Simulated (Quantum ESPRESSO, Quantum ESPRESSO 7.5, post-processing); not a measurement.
# 1T-NiS2, 1 layer: k-mesh convergence

Wanted: the cheapest sound input for 1T-NiS2, 1 layer, from a series that sets result against time.

Method: plane-wave DFT, PBE, SSSP efficiency pseudopotentials, in Quantum ESPRESSO 7.5.

Most raw output is cut from this account.

## 1. Set-up

The cell holds 3 atoms: 2 S and 1 Ni. Its edges and angles: a = 3.350 Å, b = 3.350 Å, c = 19.037 Å, α = 90.0°, β = 90.0°, γ = 120.0°. It derives from NiS2. Vacuum lies along c.

This run has no spin polarisation, although Ni can carry a moment. A spin-polarised state was not tried and may lie lower.

## 2. SCF with pw.x: 22×22×1 points

The first run is the reference of the series.

c0.in reads:

```
&control
  prefix = 'c0'
  outdir = './out'
  pseudo_dir = './pseudo'
  calculation = 'scf'
  tprnfor = .true.
/
&system
  ibrav = 0
  nat = 3
  ntyp = 2
  ecutwfc = 45
  ecutrho = 360
  occupations = 'smearing'
  smearing = 'fd'
  degauss = 0.004
  assume_isolated = 'esm'
  esm_bc = 'bc1'
/
&electrons
  conv_thr = 1e-07
  mixing_beta = 0.4
  electron_maxstep = 120
  mixing_mode = 'local-TF'
/
ATOMIC_SPECIES
  S   32.0600  s_pbe_v1.4.uspp.F.UPF
  Ni  58.6934  ni_pbe_v1.4.uspp.F.UPF
CELL_PARAMETERS angstrom
  3.35000000000000 0.00000000000000 0.00000000000000
  -1.67500000000000 2.90118510267787 0.00000000000000
  0.00000000000000 0.00000000000000 19.03741273841769
ATOMIC_POSITIONS crystal
  S   0.666666666667 0.333333333333 -0.053510757118
  Ni  0.000000000000 0.000000000000 0.000000000000
  S   0.333333333333 0.666666666667 0.053510757118
K_POINTS automatic
  22 22 1 0 0 0
```

The run is started by

```console
$ OMP_NUM_THREADS=1 mpirun -n 4 pw.x -nk 4 -in c0.in > c0.out
```

Run time: 2.3 min. Hardware: 4 MPI ranks of Arm Neoverse V1, shared host; peak memory 0.92 GiB.

Numbers from this step:

```
free energy                                                    : -5326.6816 eV
energy at zero smearing                                        : -5326.6812 eV
Fermi energy                                                   : -5.311 eV
valence top, on the run's zero                                 : -5.545 eV
conduction bottom, on the run's zero                           : -5.138 eV
gap by band count                                              : 0.4069 eV
vacuum line at the lower end of the cell, over the valence top : 5.545 eV
vacuum line at the upper end of the cell, over the valence top : 5.545 eV
```

Electrostatic potential energy of an electron; zero at the highest filled level of the SCF mesh. The potential energy, planar mean by z:

| z (Å) | potential energy, planar mean (eV) |
| --- | --- |
| -9.0 | 5.54 |
| -8.5 | 5.54 |
| -8.0 | 5.54 |
| -7.5 | 5.54 |
| -7.0 | 5.54 |
| -6.5 | 5.54 |
| -6.0 | 5.54 |
| -5.5 | 5.54 |
| -5.0 | 5.54 |
| -4.5 | 5.54 |
| -4.0 | 5.54 |
| -3.5 | 5.52 |
| -3.0 | 5.43 |
| -2.5 | 5.04 |
| -2.0 | 3.25 |
| -1.5 | -4.38 |
| -1.0 | -13.1 |
| -0.5 | -11.5 |
| 0.0 | -15.4 |
| 0.5 | -11.5 |
| 1.0 | -13.1 |
| 1.5 | -4.38 |
| 2.0 | 3.25 |
| 2.5 | 5.04 |
| 3.0 | 5.43 |
| 3.5 | 5.52 |
| 4.0 | 5.54 |
| 4.5 | 5.54 |
| 5.0 | 5.54 |
| 5.5 | 5.54 |
| 6.0 | 5.54 |
| 6.5 | 5.54 |
| 7.0 | 5.54 |
| 7.5 | 5.54 |
| 8.0 | 5.54 |
| 8.5 | 5.54 |
| 9.0 | 5.54 |

The program's own clock; routines nest. Time by routine:

```
   routine  wall time (s)  calls
     PWSCF          138.3      1
 electrons          135.3      1
   c_bands          99.21     24
   cegterg           85.6    312
     h_psi          66.38   2975
      fftw          60.05  50870
  vloc_psi           57.5   2975
  sum_band          16.42     24
   mix_rho           9.11     24
      newd           6.49     25
      ffts           5.42   2878
    calbec           5.28   3339
add_vuspsi           4.46   2975
     s_psi           4.31   2975
```

The vacuum levels are read from the outermost 0.7 Å of the cell on either side.

The run needed 24 iterations to bring the estimated error under 1e-07 Ry; the largest force on any atom, held or free, is 2.01 eV/Å, so this geometry is far from relaxed and its levels are not those of the real material.

Inside the slab this potential holds the local part of the pseudopotentials, which can be repulsive at the nuclei; only its value in the vacuum has a meaning of its own.

## 3. Self-consistent run: 16×16×1 points

c1.in is the input of step 2 with these lines changed:

```diff
@@ -1,3 +1,3 @@
 &control
-  prefix = 'c0'
+  prefix = 'c1'
   outdir = './out'
@@ -37,2 +37,2 @@
 K_POINTS automatic
-  22 22 1 0 0 0
+  16 16 1 0 0 0
```

The run is started by

```console
$ OMP_NUM_THREADS=1 mpirun -n 4 pw.x -nk 4 -in c1.in > c1.out
```

Wall time 86 s (4 MPI ranks); peak memory 0.69 GiB; 5.7 min of CPU time.

Numbers from this step:

* Fermi energy: -5.301 eV
* conduction bottom, on the run's zero: -5.069 eV
* gap by band count: 0.4761 eV

The program's own clock; routines nest. Time by routine:

```
   routine  wall time (s)  calls
     PWSCF          85.68      1
 electrons          83.17      1
   c_bands          56.03     20
   cegterg          49.98    160
     h_psi          38.57   1708
      fftw          34.44  29088
  vloc_psi          33.43   1708
  sum_band          10.76     20
   mix_rho           7.45     20
      newd            5.6     21
      ffts            4.5   2378
  v_of_rho            3.5     21
    calbec           2.99   1900
add_vuspsi           2.58   1708
```

Counted from each run's own zero (the valence top), the vacuum level differs from the first run's by +1 meV.

## 4. Ground state: 11×11×1 points

c2.in is the input of step 3 with these lines changed:

```diff
@@ -1,3 +1,3 @@
 &control
-  prefix = 'c1'
+  prefix = 'c2'
   outdir = './out'
@@ -37,2 +37,2 @@
 K_POINTS automatic
-  16 16 1 0 0 0
+  11 11 1 0 0 0
```

The run is started by

```console
$ OMP_NUM_THREADS=1 mpirun -n 4 pw.x -nk 4 -in c2.in > c2.out
```

It took 53 s on 4 MPI ranks; peak memory 0.8 GiB.

Read from the output:

```
free energy                                                    : -5326.6819 eV
energy at zero smearing                                        : -5326.6816 eV
Fermi energy                                                   : -5.278 eV
valence top, on the run's zero                                 : -5.590 eV
conduction bottom, on the run's zero                           : -4.958 eV
gap by band count                                              : 0.6321 eV
vacuum line at the lower end of the cell, over the valence top : 5.590 eV
vacuum line at the upper end of the cell, over the valence top : 5.590 eV
```

The program's own clock; routines nest. Time by routine:

| routine | wall time (s) | calls |
| --- | --- | --- |
| PWSCF | 52.27 | 1 |
| electrons | 50.16 | 1 |
| c_bands | 26.6 | 19 |
| cegterg | 23.8 | 76 |
| h_psi | 18.27 | 920 |
| fftw | 16.21 | 13780 |
| vloc_psi | 15.75 | 920 |
| sum_band | 7.86 | 19 |
| mix_rho | 7.15 | 19 |
| newd | 5.33 | 20 |
| ffts | 4.26 | 2253 |
| v_of_rho | 3.4 | 20 |
| fft | 1.56 | 269 |
| calbec | 1.46 | 1012 |

Counted from each run's own zero (the valence top), the vacuum level differs from the first run's by +46 meV.

## 5. SCF with pw.x: 8×8×1 points

c3.in is the input of step 4 with these lines changed:

```diff
@@ -1,3 +1,3 @@
 &control
-  prefix = 'c2'
+  prefix = 'c3'
   outdir = './out'
@@ -37,2 +37,2 @@
 K_POINTS automatic
-  11 11 1 0 0 0
+  8 8 1 0 0 0
```

The run is started by

```console
$ OMP_NUM_THREADS=1 mpirun -n 4 pw.x -nk 4 -in c3.in > c3.out
```

Wall time 45 s (4 MPI ranks); peak memory 0.84 GiB.

This step gave:

| Quantity | Value |
| --- | --- |
| free energy | -5326.6840 eV |
| energy at zero smearing | -5326.6833 eV |
| Fermi energy | -5.301 eV |
| valence top, on the run's zero | -5.541 eV |
| conduction bottom, on the run's zero | -5.062 eV |
| gap by band count | 0.4785 eV |
| vacuum line at the lower end of the cell, over the valence top | 5.541 eV |
| vacuum line at the upper end of the cell, over the valence top | 5.541 eV |

The program's own clock; routines nest. Time by routine:

| routine | wall time (s) | calls |
| --- | --- | --- |
| PWSCF | 44.89 | 1 |
| electrons | 42.86 | 1 |
| c_bands | 18.76 | 20 |
| cegterg | 17.25 | 60 |
| h_psi | 13.37 | 625 |
| fftw | 12.02 | 10196 |
| vloc_psi | 11.58 | 625 |
| sum_band | 7.62 | 20 |
| mix_rho | 7.52 | 20 |
| newd | 5.6 | 21 |
| ffts | 4.49 | 2378 |
| v_of_rho | 3.54 | 21 |
| fft | 1.64 | 282 |
| init_run | 1.21 | 1 |

Counted from each run's own zero (the valence top), the vacuum level differs from the first run's by -4 meV.

## 6. Self-consistent run: 6×6×1 points

c4.in is the input of step 5 with these lines changed:

```diff
@@ -1,3 +1,3 @@
 &control
-  prefix = 'c3'
+  prefix = 'c4'
   outdir = './out'
@@ -37,2 +37,2 @@
 K_POINTS automatic
-  8 8 1 0 0 0
+  6 6 1 0 0 0
```

The run is started by

```console
$ OMP_NUM_THREADS=1 mpirun -n 4 pw.x -nk 2 -in c4.in > c4.out
```

It took 38 s on 4 MPI ranks; peak memory 0.72 GiB.

Read from the output:

* free energy: -5326.6813 eV
* energy at zero smearing: -5326.6812 eV
* Fermi energy: -5.271 eV
* valence top, on the run's zero: -5.727 eV
* conduction bottom, on the run's zero: -4.838 eV
* gap by band count: 0.8884 eV
* vacuum line at the lower end of the cell, over the valence top: 5.727 eV
* vacuum line at the upper end of the cell, over the valence top: 5.727 eV

The program's own clock; routines nest. Time by routine:

```
  routine  wall time (s)  calls
    PWSCF          36.97      1
electrons          35.52      1
  c_bands          15.11     23
  cegterg          14.27     92
    h_psi          11.17    886
     fftw          10.23  15322
 vloc_psi           9.79    886
 sum_band           8.15     23
     newd           6.24     24
  mix_rho           4.24     23
     ffts           2.51   2753
 v_of_rho           2.01     24
      fft           0.98    321
   calbec           0.83    994
```

Counted from each run's own zero (the valence top), the vacuum level differs from the first run's by +182 meV.

## 7. Self-consistent run: 4×4×1 points

c5.in is the input of step 6 with these lines changed:

```diff
@@ -1,3 +1,3 @@
 &control
-  prefix = 'c4'
+  prefix = 'c5'
   outdir = './out'
@@ -37,2 +37,2 @@
 K_POINTS automatic
-  6 6 1 0 0 0
+  4 4 1 0 0 0
```

The run is started by

```console
$ OMP_NUM_THREADS=1 mpirun -n 4 pw.x -nk 1 -in c5.in > c5.out
```

Wall time 21 s (4 MPI ranks); peak memory 0.67 GiB.

Read from the output:

- free energy: -5326.6053 eV
- energy at zero smearing: -5326.6046 eV
- Fermi energy: -5.320 eV
- valence top, on the run's zero: -5.647 eV
- conduction bottom, on the run's zero: -4.992 eV
- gap by band count: 0.6544 eV
- vacuum line at the lower end of the cell, over the valence top: 5.647 eV
- vacuum line at the upper end of the cell, over the valence top: 5.647 eV

The program's own clock; routines nest. Time by routine:

| routine | wall time (s) | calls |
| --- | --- | --- |
| PWSCF | 20.39 | 1 |
| electrons | 19.27 | 1 |
| c_bands | 6.44 | 18 |
| cegterg | 6.29 | 72 |
| sum_band | 5.76 | 18 |
| newd | 4.83 | 19 |
| h_psi | 4.78 | 773 |
| fftw | 4.33 | 12482 |
| vloc_psi | 4.17 | 773 |
| mix_rho | 1.77 | 18 |
| ffts | 1 | 2128 |
| v_of_rho | 0.72 | 19 |
| init_run | 0.57 | 1 |
| forces | 0.38 | 1 |

Counted from each run's own zero (the valence top), the vacuum level differs from the first run's by +102 meV.

## 8. The series side by side

All levels:

```csv
level,vacuum level over the valence top (eV),its change from the first (meV),energy from the first (meV an atom),SCF iterations,wall time (s),peak memory (GiB),CPU time (s)
22×22×1 points,5.545,0,0,24,138.8,0.92,554.9
16×16×1 points,5.545,0.5188,-0.01397,20,86.22,0.69,344.5
11×11×1 points,5.59,45.72,-0.1364,19,52.81,0.8,210.9
8×8×1 points,5.541,-3.954,-0.7182,20,45.43,0.84,181.4
6×6×1 points,5.727,182.3,-0.01127,23,37.52,0.72,149.7
4×4×1 points,5.647,102.2,25.51,18,20.93,0.67,83.44
```

## 9. Results

```json
{
  "vacuum level over the valence top, 22×22×1 points": "5.545 eV",
  "cheapest step of the main series that, with all steps before it, keeps the vacuum level within 20 meV of the first": "16×16×1 points: +1 meV, 5.7 min of CPU time against 9.2 min",
  "setting with the largest shift of the level": "6×6×1 points: +182 meV"
}
```

The cheapest step of the main series that, with all steps before it, keeps the vacuum level within 20 meV of the first is 16×16×1 points: +1 meV, 5.7 min of CPU time against 9.2 min. Over the series the energy moves by up to 25.5 meV an atom and the vacuum level by up to 182 meV. The error doesn't fall steadily with the mesh. The zero is the highest filled level on the mesh, so the level hangs on whether a mesh holds the k-point of the valence top. The times come from a shared host and are rough. Peak memory is sampled during the run and can miss the peak. The geometry is as built, not relaxed.

[Logs are printed without paths, hosts, clocks, repeated set-up lines and the standing remarks that a program may print on its own settings, such as how far it seeks lower states.]

[Hosts, paths, dates, database ids (printed as entryN), source tags and the programs' standing remarks are cut or masked in the printed files.]

[Maps of the electrostatic potential energy from the unnamed code leave out the sawtooth potential of an applied field or a dipole correction, so their vacuum need not be flat; planar profiles and work functions include it.]
